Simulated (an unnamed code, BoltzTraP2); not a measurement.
# Band extrema and thermoelectric coefficients of LiTlI2 (invented, alpha-NaFeO2 type), part 2 of 4

Wanted: the gap, valleys, effective masses and constant-relaxation-time transport of LiTlI2 (invented, alpha-NaFeO2 type).

unnamed code; DFT PBEsol, scalar-relativistic, plane waves, PAW.

So far, gap on the ground-state mesh (eV): step 2 (a first look on a coarse mesh) 2.54; step 3 (relaxing cell and atoms) 1.79.

## 4. Relaxation

Band edges move by tens of meV for each per cent of volume, so cell and ions are relaxed before anything is read from the bands.

File input.yaml:

```yaml
crystal:
  lattice:
    - [2.2210160123, 1.2823041926, 7.7037915145]
    - [-2.2210160123, 1.2823041926, 7.7037915145]
    - [0.0, -2.5646083852, 7.7037915145]
  atoms:
    - { symbol: Li, position: [1.0, 0.0, 0.0] }
    - { symbol: Tl, position: [0.5, 0.5, 0.5] }
    - { symbol: I, position: [0.2642888621, 0.2642888621, 0.2642888621] }
    - { symbol: I, position: [0.7357111379, 0.7357111379, 0.7357111379] }
kpoints:
  mp_grid: { grid: [9, 9, 9] }
hamiltonian:
  xc: pbesol
scf:
  occupations: { method: gaussian, width: 0.02 }
output:
  forces: true
  stress: true
  eigenvalues: true
  write_density: true
  write_potential: true
  elf: true
  volumetric_format: npy
relax:
  adjacent_minimum: "off"
  f_tol: 0.005
  max_steps: 80
  cell: { stress_tol: 0.05 }
```

Run with:

```bash
> dft run input.yaml --threads 2 --pin off --max-ram 5120MiB --backend cpu --events-out ev --progress --plain --runs-dir out
```

Numbers of over 12 decimals in the logs are rounded to 6 here.

The program printed:

```text
[...]
Crystal: 4 atoms, lattice volume = 131.643 Å³
Basis set: ecut = 420 eV, 2599 PW (Γ), FFT grids on a1−a2, a2, −a2+a3, exchange–correlation on 60×120×60 points (8 copies of the dense FFT grid, shifted against one another)
Bands: 30, of which v1, the nominal top of the filled ones, is band 25 counted from 1 (24 counted from 0)
Symmetry: 12 space group operations
[...]
k-points: 85 of 729
[...]
SCF iter   1: F=—  HF=-26366.775741 eV  |F-HF|=—  |Δ(HF+E_count)|=         —  Δρ=2.38e-3  dr2=1.07e-2  ethr=1.77e-3  ⟨swp⟩=7.6  Hψ=11901  notcnv=0
[...]
SCF iter   7: F=-26366.769749 eV  HF=-26366.769749 eV  |F-HF|=5.09e-9  |Δ(HF+E_count)|=   1.48e-8  Δρ=2.61e-6  dr2=1.04e-8  ethr=2.00e-10  ⟨swp⟩=14.9  Hψ=20366  notcnv=0
SCF 1 converged in 7 iterations: F = -26366.769749 eV  dr2 = 1.04e-8
[...]
relax step   1: F+E_penalty+E_count = -26366.76974893 eV  Δ(F+E_penalty+E_count) = +0.000e0 eV  max|allowed force component| = 1.876e-2 eV/Å  Δτ_max = 0.0000 Å  P = -0.050 GPa  Ω = 131.643 Å³  (7 SCF iters, dr2 threshold 1.00e-7 eV, accepted)
Crystal: 4 atoms, lattice volume = 131.145 Å³
Basis set: ecut = 420 eV, 2587 PW (Γ), FFT grids on a1−a2, a2, −a2+a3, exchange–correlation on 60×120×60 points (8 copies of the dense FFT grid, shifted against one another)
[...]
SCF iter   5: F=-26366.770749 eV  HF=-26366.770749 eV  |F-HF|=2.59e-9  |Δ(HF+E_count)|=   1.94e-9  Δρ=2.86e-6  dr2=1.27e-8  ethr=8.88e-11  ⟨swp⟩=10.4  Hψ=17969  notcnv=0
SCF 2 converged in 5 iterations: F = -26366.770749 eV  dr2 = 1.27e-8
relax step   2: F+E_penalty+E_count = -26366.77074886 eV  Δ(F+E_penalty+E_count) = -9.999e-4 eV  max|allowed force component| = 2.130e-3 eV/Å  Δτ_max = 0.0071 Å  P = -0.007 GPa  Ω = 131.145 Å³  energy of the carried Pulay correction = +6.717e-5 eV  (5 SCF iters, dr2 threshold 4.44e-8 eV, accepted)
Crystal: 4 atoms, lattice volume = 130.732 Å³
Basis set: ecut = 420 eV, 2583 PW (Γ), FFT grids on a1−a2, a2, −a2+a3, exchange–correlation on 60×120×60 points (8 copies of the dense FFT grid, shifted against one another)
[...]
SCF iter   5: F=-26366.771399 eV  HF=-26366.771399 eV  |F-HF|=1.64e-9  |Δ(HF+E_count)|=   4.57e-8  Δρ=2.08e-6  dr2=5.27e-9  ethr=6.41e-11  ⟨swp⟩=10.4  Hψ=16122  notcnv=0
SCF 3 converged in 5 iterations: F = -26366.771399 eV  dr2 = 5.27e-9
relax step   3: F+E_penalty+E_count = -26366.77139937 eV  Δ(F+E_penalty+E_count) = -6.505e-4 eV  max|allowed force component| = 4.227e-3 eV/Å  Δτ_max = 0.0006 Å  P = +0.013 GPa  Ω = 130.732 Å³  energy of the carried Pulay correction = +1.232e-4 eV  (5 SCF iters, dr2 threshold 3.20e-8 eV, accepted)
[...]
SCF iter   5: F=-26366.771279 eV  HF=-26366.771279 eV  |F-HF|=5.46e-11  |Δ(HF+E_count)|=  9.24e-10  Δρ=1.13e-7  dr2=2.79e-11  ethr=1.00e-12  ⟨swp⟩=7.7  Hψ=13520  notcnv=0
SCF 4 converged in 5 iterations: F = -26366.771279 eV  dr2 = 2.79e-11
relax step   4: F+E_penalty+E_count = -26366.77127894 eV  Δ(F+E_penalty+E_count) = +1.204e-4 eV  max|allowed force component| = 4.171e-3 eV/Å  Δτ_max = 0.0000 Å  P = +0.013 GPa  Ω = 130.732 Å³  stress off target by 1.82e-2 GPa  SCF on the basis re-selected at this cell (its energy is not comparable with the rows above)  (5 SCF iters)
[...]
SCF converged after 5 iterations
Free energy (F): -26366.771279 eV
[...]
Internal energy: -26366.771279 eV  (E = F + TS)
E sigma→0 (E₀):  -26366.771279 eV
Fermi energy:    6.620514 eV
[...]
--- Forces (eV/Å), atoms counted from 1 ---
  atom   1  Li    -0.00000000    -0.00000000    -0.00000000
  atom   2  Tl     0.00000000    -0.00000000     0.00000000
  atom   3  I      0.00000000     0.00000000     0.00417076
  atom   4  I      0.00000000    -0.00000000    -0.00417076
  max |Σ_I F_I| component: 2.31e-18 eV/Å
--- Stress (GPa, compression-positive) ---
        0.018242      -0.000000       0.000000
       -0.000000       0.018242       0.000000
        0.000000       0.000000       0.002015
  P = ⅓ Tr σ = 0.0128 GPa (0.128 kbar)
--- Band table (eV; the first three rows and the last of 85) ---
  k-point 0: bands = [... 21 lower, 4.4016, 4.4016, 4.5307, 4.5307, 8.6093, 9.9586, 9.9586, 10.7871, ... 1 higher]
  k-point 1: bands = [... 21 lower, 4.2894, 4.3272, 4.4927, 4.8478, 8.9326, 9.4568, 10.0520, 11.2897, ... 1 higher]
  k-point 2: bands = [... 21 lower, 4.0687, 4.2183, 4.3568, 4.9953, 8.8101, 9.1931, 10.1635, 11.0902, ... 1 higher]
  k-point 84: bands = [... 21 lower, 4.1770, 4.3122, 4.6173, 5.5876, 8.7000, 9.7995, 10.2153, 10.2440, ... 1 higher]
--- Relaxed structure (3 steps of the walk, 3 accepted, 1 SCFs on fresh bases) ---
[...]
cell:  # Å, volume = 130.7318 Å³
    - [2.201607, 1.271098, 7.785940]
    - [-2.201607, 1.271098, 7.785940]
    - [1.0973621531282521e-18, -2.542197, 7.785940]
  atoms:
    - { symbol: Li, position: [1.0, 5.551115123125783e-17, 0.0] }
    - { symbol: Tl, position: [0.5, 0.5, 0.5] }
    - { symbol: I, position: [0.264572, 0.264572, 0.264572] }
    - { symbol: I, position: [0.735428, 0.735428, 0.735428] }
```

The job ended after 17 s (2 threads of AMD EPYC 9R45, shared host; peak memory 0.63 GiB).

Relaxation path:

```csv
step,energy less that of the first step (eV),largest force component (eV/Å),pressure (GPa),volume (Å³)
1,0.0000,0.0188,-0.05,131.64
2,-0.0010,0.0021,-0.01,131.14
3,-0.0017,0.0042,0.01,130.73
4*,-0.0015,0.0042,0.01,130.73
```

Relaxation steps marked * repeat the geometry before them on a plane-wave basis chosen anew for their cell, so energy and pressure can jump there.

The run keeps the 12 symmetry operations that it works with, so distortions that break them were not tested.

```csv
"conventional cell, symmetrised",before,after,change
a (Å),4.442,4.403,-0.9 %
b (Å),4.442,4.403,-0.9 %
c (Å),23.111,23.358,+1.1 %
volume (Å³/atom),32.91,32.68,-0.7 %
```

Final coordinates:

```cif
data_structure
_symmetry_space_group_name_H-M 'P 1'
_symmetry_Int_Tables_number 1
_cell_length_a 8.1905
_cell_length_b 8.1905
_cell_length_c 8.1905
_cell_angle_alpha 31.186
_cell_angle_beta 31.186
_cell_angle_gamma 31.186
_cell_volume 130.73
loop_
_atom_site_label
_atom_site_type_symbol
_atom_site_fract_x
_atom_site_fract_y
_atom_site_fract_z
_atom_site_occupancy
Li1 Li 0.00000 0.00000 0.00000 1
Tl2 Tl 0.50000 0.50000 0.50000 1
I3 I 0.26457 0.26457 0.26457 1
I4 I 0.73543 0.73543 0.73543 1
```

Numbers from this step:

| Quantity | Value |
| --- | --- |
| free energy | -26366.7713 eV |
| pressure | 0.01283 GPa |
| energy per atom | -6591.6928 eV |
| volume per atom | 32.68 Å³ |
| VBM k | 0.4444, 0.4444, 0.4444 |
| CBM k | 0, 0.4444, 0.4444 |
| gap on the ground-state mesh | 1.792 eV |
| direct gap on the ground-state mesh | 2.595 eV |

Valence density in the ac plane of the conventional cell at fractional y = 0.000, with atoms of Li and Tl and I within 0.2 Å of it. It is the smooth field of the valence electrons, not physical close to the nuclei.

Values in e/Å³, 24 rows by 14 columns, each cell a mean:
```
 2  1  0  0  0  0  0  0  0  0  0  0  0  1
 0  0  0  0  0  0  0  0  0  0  0  0  0  0
 0  0  0  0  0  0  0  0  0  0  0  0  0  0
 0  0  0  0  0  0  0  0  0  0  0  0  0  0
 0  0  0  0  0  0  0  0  0  0  0  0  0  0
 4  2  1  0  0  0  0  0  0  0  0  0  1  3
12  7  2  1  0  0  0  0  0  0  0  1  4 10
 1  0  0  0  0  0  0  0  0  0  0  0  0  0
 0  0  0  0  0  0  0  0  0  0  0  0  0  0
 0  0  0  0  0  0  0  0  0  0  0  0  0  0
 0  0  0  0  0  0  0  0  0  0  0  0  0  0
 5  3  1  0  0  0  0  0  0  0  0  1  2  4
 4  2  1  0  0  0  0  0  0  0  0  1  2  3
 0  0  0  0  0  0  0  0  0  0  0  0  0  0
 0  0  0  0  0  0  0  0  0  0  0  0  0  0
 0  0  0  0  0  0  0  0  0  0  0  0  0  0
 1  1  0  0  0  0  0  0  0  0  0  0  1  1
14  8  2  1  0  0  0  0  0  0  0  1  4 11
 2  1  1  0  0  0  0  0  0  0  0  0  1  2
 0  0  0  0  0  0  0  0  0  0  0  0  0  0
 0  0  0  0  0  0  0  0  0  0  0  0  0  0
 0  0  0  0  0  0  0  0  0  0  0  0  0  0
 0  0  0  0  0  0  0  0  0  0  0  0  0  0
 3  1  0  0  0  0  0  0  0  0  0  0  0  2
```
Columns run along a (4.4 Å), rows up along c (23.4 Å), edges of the conventional cell, whose origin can differ from the input's. Atoms in or near the plane, at fractional coordinates: Li at (0.00, 0.00), Tl at (0.00, 0.50), I at (0.00, 0.26), I at (0.00, 0.74).

Electrostatic potential energy in the ac plane of the conventional cell at fractional y = 0.000, with atoms of Li and Tl and I within 0.2 Å of it. With pseudopotentials it is smooth inside the atoms' cores, unlike the true potential.

Ten even steps from '_' (-21 eV) to '@' (10 eV), each cell a mean:
```
--++##%%@@@@@@@@@@@@@@%%**==
@@@@@@@@@@%%%%%%%%@@@@@@@@@@
@@@@@@@@@@@@@@@@@@@@@@@@@@@@
@@@@@@@@@@%%%%%%%%%%@@@@@@@@
@@@@@@@@@@%%%%%%%%@@@@@@@@@@
++==++##@@@@@@@@@@@@%%**==++
%%**--++%%@@@@@@@@@@##--==%%
****%%@@@@@@@@@@@@@@@@%%##**
@@@@@@@@@@@@@@@@@@@@@@@@@@@@
@@@@@@@@@@%%%%%%%%@@@@@@@@@@
##%%%%@@@@@@@@@@@@@@@@@@%%##
____..++%%@@@@@@@@@@##--____
__..::**%%@@@@@@@@@@%%==..__
%%%%@@@@@@@@@@@@@@@@@@@@@@%%
@@@@@@@@@@%%%%%%%%@@@@@@@@@@
@@@@@@@@@@@@@@@@@@@@@@@@@@@@
++++##%%@@@@@@@@@@@@@@##**++
@@##::++%%@@@@@@@@@@##--==@@
++++**%%@@@@@@@@@@@@%%##++++
@@@@@@@@@@%%%%%%%%%%@@@@@@@@
@@@@@@@@@@%%%%%%%%@@@@@@@@@@
@@@@@@@@@@@@@@%%@@@@@@@@@@@@
@@@@@@@@@@%%%%%%%%@@@@@@@@@@
::--##%%@@@@@@@@@@@@@@%%++::
```
Columns run along a (4.4 Å; values clipped at the 3rd and 97th percentile), rows up along c (23.4 Å), edges of the conventional cell, whose origin can differ from the input's. Atoms in or near the plane, at fractional coordinates: Li at (0.00, 0.00), Tl at (0.00, 0.50), I at (0.00, 0.26), I at (0.00, 0.74).

ELF in the ac plane of the conventional cell at fractional y = 0.000, with atoms of Li and Tl and I within 0.2 Å of it. It is the smooth field of the valence electrons, not physical close to the nuclei.

Values in units of 1e-1, 24 rows by 14 columns, each cell a mean:
```
4.7 3.0 1.0 1.9 3.3 3.9 4.2 4.2 4.1 3.7 2.6 1.1 1.4 4.0
0.3 0.7 2.0 4.2 6.1 7.0 7.2 7.2 7.2 6.8 5.4 3.1 1.1 0.4
0.2 0.3 0.8 1.7 2.7 3.5 3.9 4.0 3.8 3.2 2.3 1.2 0.5 0.2
0.2 0.2 0.4 0.8 1.6 2.2 2.5 2.6 2.4 2.0 1.3 0.6 0.3 0.2
4.4 3.8 2.8 1.8 1.6 2.1 2.6 2.7 2.4 1.8 1.6 2.3 3.3 4.2
5.2 5.8 6.5 6.5 5.1 2.5 0.9 0.7 1.5 3.7 5.9 6.6 6.2 5.4
3.7 3.8 5.8 7.0 7.2 4.8 1.4 0.7 2.8 6.2 7.3 6.5 5.0 3.3
6.2 6.2 5.9 5.1 3.6 1.8 0.8 0.7 1.2 2.6 4.3 5.6 6.1 6.2
1.0 0.9 0.9 1.5 2.9 4.5 5.6 5.8 5.2 3.8 2.2 1.1 0.8 0.9
0.2 0.4 1.1 3.2 5.8 7.3 7.7 7.7 7.5 6.7 4.7 2.2 0.7 0.3
2.5 2.3 1.8 1.7 2.5 4.0 5.3 5.6 4.8 3.3 2.1 1.7 2.0 2.4
1.6 2.4 3.7 3.6 2.5 1.3 0.7 0.7 0.9 1.8 3.1 3.8 3.2 1.8
2.2 2.9 3.7 3.3 2.3 1.3 1.1 1.2 1.1 1.7 2.7 3.6 3.4 2.5
1.9 1.7 1.5 1.9 3.2 4.9 6.1 6.4 5.7 4.2 2.4 1.5 1.5 1.8
0.2 0.4 1.2 3.3 5.8 7.2 7.7 7.8 7.6 6.8 4.7 2.1 0.6 0.2
1.8 1.6 1.3 1.3 2.2 3.5 4.4 4.7 4.0 2.8 1.7 1.2 1.4 1.8
6.2 6.4 6.5 6.0 4.6 2.4 0.8 0.6 1.4 3.4 5.4 6.4 6.5 6.3
3.4 3.6 5.7 6.9 7.1 4.8 1.4 0.7 2.7 6.2 7.3 6.4 4.7 3.0
5.9 6.3 6.5 5.9 4.2 2.1 1.0 0.8 1.3 2.9 5.1 6.3 6.5 6.1
3.2 2.7 1.9 1.4 1.7 2.4 2.9 3.0 2.7 2.0 1.4 1.5 2.3 3.0
0.1 0.2 0.4 0.8 1.4 2.0 2.3 2.3 2.2 1.8 1.1 0.5 0.2 0.1
0.2 0.3 1.0 2.2 3.5 4.4 4.8 4.9 4.7 4.1 3.0 1.6 0.6 0.2
0.3 0.6 1.8 4.2 6.2 7.0 7.2 7.2 7.1 6.7 5.3 3.1 1.2 0.4
6.3 4.3 1.0 1.2 2.4 2.9 3.1 3.2 3.1 2.8 1.9 0.8 2.3 5.7
```
Columns run along a (4.4 Å), rows up along c (23.4 Å), edges of the conventional cell, whose origin can differ from the input's. Atoms in or near the plane, at fractional coordinates: Li at (0.00, 0.00), Tl at (0.00, 0.50), I at (0.00, 0.26), I at (0.00, 0.74).

## 5. Tighter thresholds

The runs that follow take small differences, which need a base closer to rest than an ordinary relaxation gives.

File input.yaml:

```yaml
crystal:
  lattice:
    - [2.2016069036, 1.2710983384, 7.7859399732]
    - [-2.2016069036, 1.2710983384, 7.7859399732]
    - [0.0, -2.5421966769, 7.7859399732]
  atoms:
    - { symbol: Li, position: [1.0, 0.0, 0.0] }
    - { symbol: Tl, position: [0.5, 0.5, 0.5] }
    - { symbol: I, position: [0.2645724677, 0.2645724677, 0.2645724677] }
    - { symbol: I, position: [0.7354275323, 0.7354275323, 0.7354275323] }
kpoints:
  mp_grid: { grid: [9, 9, 9] }
hamiltonian:
  xc: pbesol
scf:
  occupations: { method: fixed }
output:
  forces: true
  stress: true
  eigenvalues: true
relax:
  adjacent_minimum: "off"
  f_tol: 0.001
  max_steps: 60
  cell: { stress_tol: 0.01 }
```

The program printed:

```text
[...]
Crystal: 4 atoms, lattice volume = 130.732 Å³
Basis set: ecut = 420 eV, 2583 PW (Γ), FFT grids on a1−a3, a2−a3, a3, exchange–correlation on 60×60×120 points (8 copies of the dense FFT grid, shifted against one another)
Bands: 30, of which v1, the nominal top of the filled ones, is band 25 counted from 1 (24 counted from 0)
Symmetry: 12 space group operations
[...]
--- Relaxed structure (3 steps of the walk, 3 accepted, 1 SCFs on fresh bases) ---
[...]
cell:  # Å, volume = 130.7938 Å³
    - [2.202510, 1.271620, 7.783246]
    - [-2.202510, 1.271620, 7.783246]
    - [0, -2.543239, 7.783246]
  atoms:
    - { symbol: Li, position: [1.0, 5.551115123125783e-17, 0.0] }
    - { symbol: Tl, position: [0.5, 0.5, 0.500000] }
    - { symbol: I, position: [0.264626, 0.264626, 0.264626] }
    - { symbol: I, position: [0.735374, 0.735374, 0.735374] }
[key lines of the parts left out:]
SCF converged after 6 iterations
Free energy (F): -26366.771290 eV
Fermi energy:    5.719393 eV
P = ⅓ Tr σ = 0.0029 GPa (0.029 kbar)
```

Wall time 16 s (2 threads); peak memory 0.61 GiB.

Little changed from the start: no atom moved by 0.005 Å and no cell edge by 0.1 %.

Numbers from this step:

```yaml
pressure: 0.002949 GPa
volume_per_atom: 32.70 Å³
gap_on_the_ground_state_mesh: 1.793 eV
direct_gap_on_the_ground_state_mesh: 2.592 eV
```

## 6. Bands over the whole zone

Transport needs the bands over the whole zone. They are solved at fixed density on 18×18×18 points, with empty bands.

File input.yaml:

```yaml
crystal:
  lattice:
    - [2.2025097593, 1.2716196024, 7.7832455495]
    - [-2.2025097593, 1.2716196024, 7.7832455495]
    - [0.0, -2.5432392049, 7.7832455495]
  atoms:
    - { symbol: Li, position: [1.0, 0.0, 0.0] }
    - { symbol: Tl, position: [0.5, 0.5, 0.5] }
    - { symbol: I, position: [0.2646264115, 0.2646264115, 0.2646264115] }
    - { symbol: I, position: [0.7353735885, 0.7353735885, 0.7353735885] }
kpoints:
  mp_grid: { grid: [9, 9, 9] }
  band_path:
    path:
      - [[0.0, 0.0, 0.0], [0.5, 0.5, 0.5], [0.81553818, 0.18446182, 0.5]]
      - [[0.5, -0.18446182, 0.18446182], [0.5, 0.0, 0.0], [0.0, 0.0, 0.0], [0.34223091, -0.34223091, 0.0]]
      - [[0.65776909, 0.0, 0.34223091], [0.5, 0.0, 0.5], [0.0, 0.0, 0.0]]
    npoints: 8
hamiltonian:
  xc: pbesol
scf:
  occupations: { method: gaussian, width: 0.01 }
  n_extra_bands: 10
output:
  eigenvalues: true
  boltztrap: { nscf_kmesh: [18, 18, 18] }
checkpoint:
  read: start.run
  write: ck
  compress: false
  write_wavefunctions: false
  write_every: 100000
```

The program printed:

```text
Warning: checkpoint.read: basis.xc_grid differs: saved 2, current 1 (points along each axis for each point of the dense box; where the key is left out runs that use forces, runs that use the stress, dielectric runs by a finite field, finite-displacement phonons, runs of phonons.displacement_patterns under a GGA or a meta-GGA, phonons by method: dfpt, dielectric runs by the response, runs on support functions, runs on [...]
[...]
Crystal: 4 atoms, lattice volume = 130.794 Å³
Basis set: ecut = 420 eV, 2595 PW (Γ), FFT grids on a1−a3, a2−a3, a3
Bands: 35, of which v1, the nominal top of the filled ones, is band 25 counted from 1 (24 counted from 0)
Symmetry: 12 space group operations
[...]
k-points: 85 of 729
[...]
SCF iter   1: F=—  HF=-26366.771305 eV  |F-HF|=—  |Δ(HF+E_count)|=         —  Δρ=1.14e-6  dr2=1.01e-9  ethr=6.81e-7  ⟨swp⟩=4.2  Hψ=23378  notcnv=0
eigensolver tolerance schedule: the retry pair's looser diagonalisation over-reported the residual by 335778.24 of it (diagonalisation noise at an unbounded share of the residual, at the tolerance the schedule requests for it); recorded, not acted on — ethr = c·dr2/N_el stays at c = 1.0e-1
[...]
SCF iter   2: F=—  HF=-26366.771306 eV  |F-HF|=—  |Δ(HF+E_count)|=   9.17e-7  Δρ=5.73e-7  dr2=3.49e-10  ethr=2.03e-12  ⟨swp⟩=7.8  Hψ=14243  notcnv=0
SCF iter   3: F=-26366.771306 eV  HF=-26366.771306 eV  |F-HF|=5.46e-11  |Δ(HF+E_count)|=  5.46e-11  Δρ=3.76e-7  dr2=1.21e-10  ethr=1.00e-12  ⟨swp⟩=1.0  Hψ=6290  notcnv=0
SCF 1 converged in 3 iterations: F = -26366.771306 eV  dr2 = 1.21e-10
[...]
NSCF: frozen V_eff on 59 k-points
[...]
SCF converged after 3 iterations
Free energy (F): -26366.771306 eV
[...]
Internal energy: -26366.771306 eV  (E = F + TS)
E sigma→0 (E₀):  -26366.771306 eV
Fermi energy:    6.615860 eV
[...]
--- Band table (eV; the first three rows and the last of 85) ---
  k-point 0: bands = [... 21 lower, 4.3939, 4.3939, 4.5245, 4.5245, 8.6027, 9.9494, 9.9494, 10.7796, ... 6 higher]
  k-point 1: bands = [... 21 lower, 4.2816, 4.3241, 4.4869, 4.8413, 8.9248, 9.4490, 10.0427, 11.2823, ... 6 higher]
  k-point 2: bands = [... 21 lower, 4.0610, 4.2167, 4.3517, 4.9890, 8.8047, 9.1847, 10.1546, 11.0835, ... 6 higher]
  k-point 84: bands = [... 21 lower, 4.1696, 4.3069, 4.6112, 5.5816, 8.6919, 9.7923, 10.2067, 10.2354, ... 6 higher]
```

It took 23 s on 2 threads; peak memory 1.3 GiB.

The electronic bands at the labelled points (eV, zero at the Fermi level of the run; v1 is the highest filled band, c1 the lowest empty one):

```csv
point,v4,v3,v2,v1,c1,c2,c3,c4
Γ,-2.22,-2.22,-2.09,-2.09,1.99,3.33,3.33,4.16
halfway,-2.27,-2.04,-2.04,-1.46,1.88,3.49,3.49,3.60
T,-2.31,-2.01,-2.01,-0.86,1.68,3.24,3.73,3.73
halfway,-2.98,-2.68,-2.48,-1.86,2.47,2.63,3.02,4.56
H2,-3.74,-3.14,-2.88,-2.13,1.55,2.01,3.29,5.07
jump to H0,-3.74,-3.14,-2.88,-2.13,1.55,2.01,3.29,5.07
halfway,-3.73,-3.29,-2.87,-1.68,1.83,2.50,2.54,4.68
L,-3.39,-2.89,-2.56,-2.03,1.94,2.05,3.40,3.84
halfway,-2.61,-2.44,-2.31,-1.66,2.10,2.50,3.54,4.37
Γ,-2.22,-2.22,-2.09,-2.09,1.99,3.33,3.33,4.16
halfway,-3.10,-2.72,-2.14,-1.48,1.79,2.75,3.15,4.61
S0,-3.52,-3.36,-2.83,-2.06,1.68,1.86,3.29,5.09
jump to S2,-3.52,-3.36,-2.83,-2.06,1.68,1.86,3.29,5.09
halfway,-3.21,-2.82,-2.75,-2.40,1.23,2.22,3.10,4.17
F,-3.18,-3.14,-2.33,-2.21,0.85,2.63,2.77,3.45
halfway,-2.73,-2.42,-2.15,-1.68,1.69,3.00,3.44,4.07
Γ,-2.22,-2.22,-2.09,-2.09,1.99,3.33,3.33,4.16
```

On this path the gap is indirect, 1.71 eV, with the valence top at T and the conduction bottom at F. The least direct gap is 2.54 eV.

(Part 2 of 4 ends here.)

[Launcher and loader lines and one remark on files are left out of these logs.]

[Logs are printed without paths, hosts, clocks, repeated set-up lines and the standing remarks that a program may print on its own settings, such as how far it seeks lower states.]

[Hosts, paths, dates, database ids (printed as entryN), source tags and the programs' standing remarks are cut or masked in the printed files.]
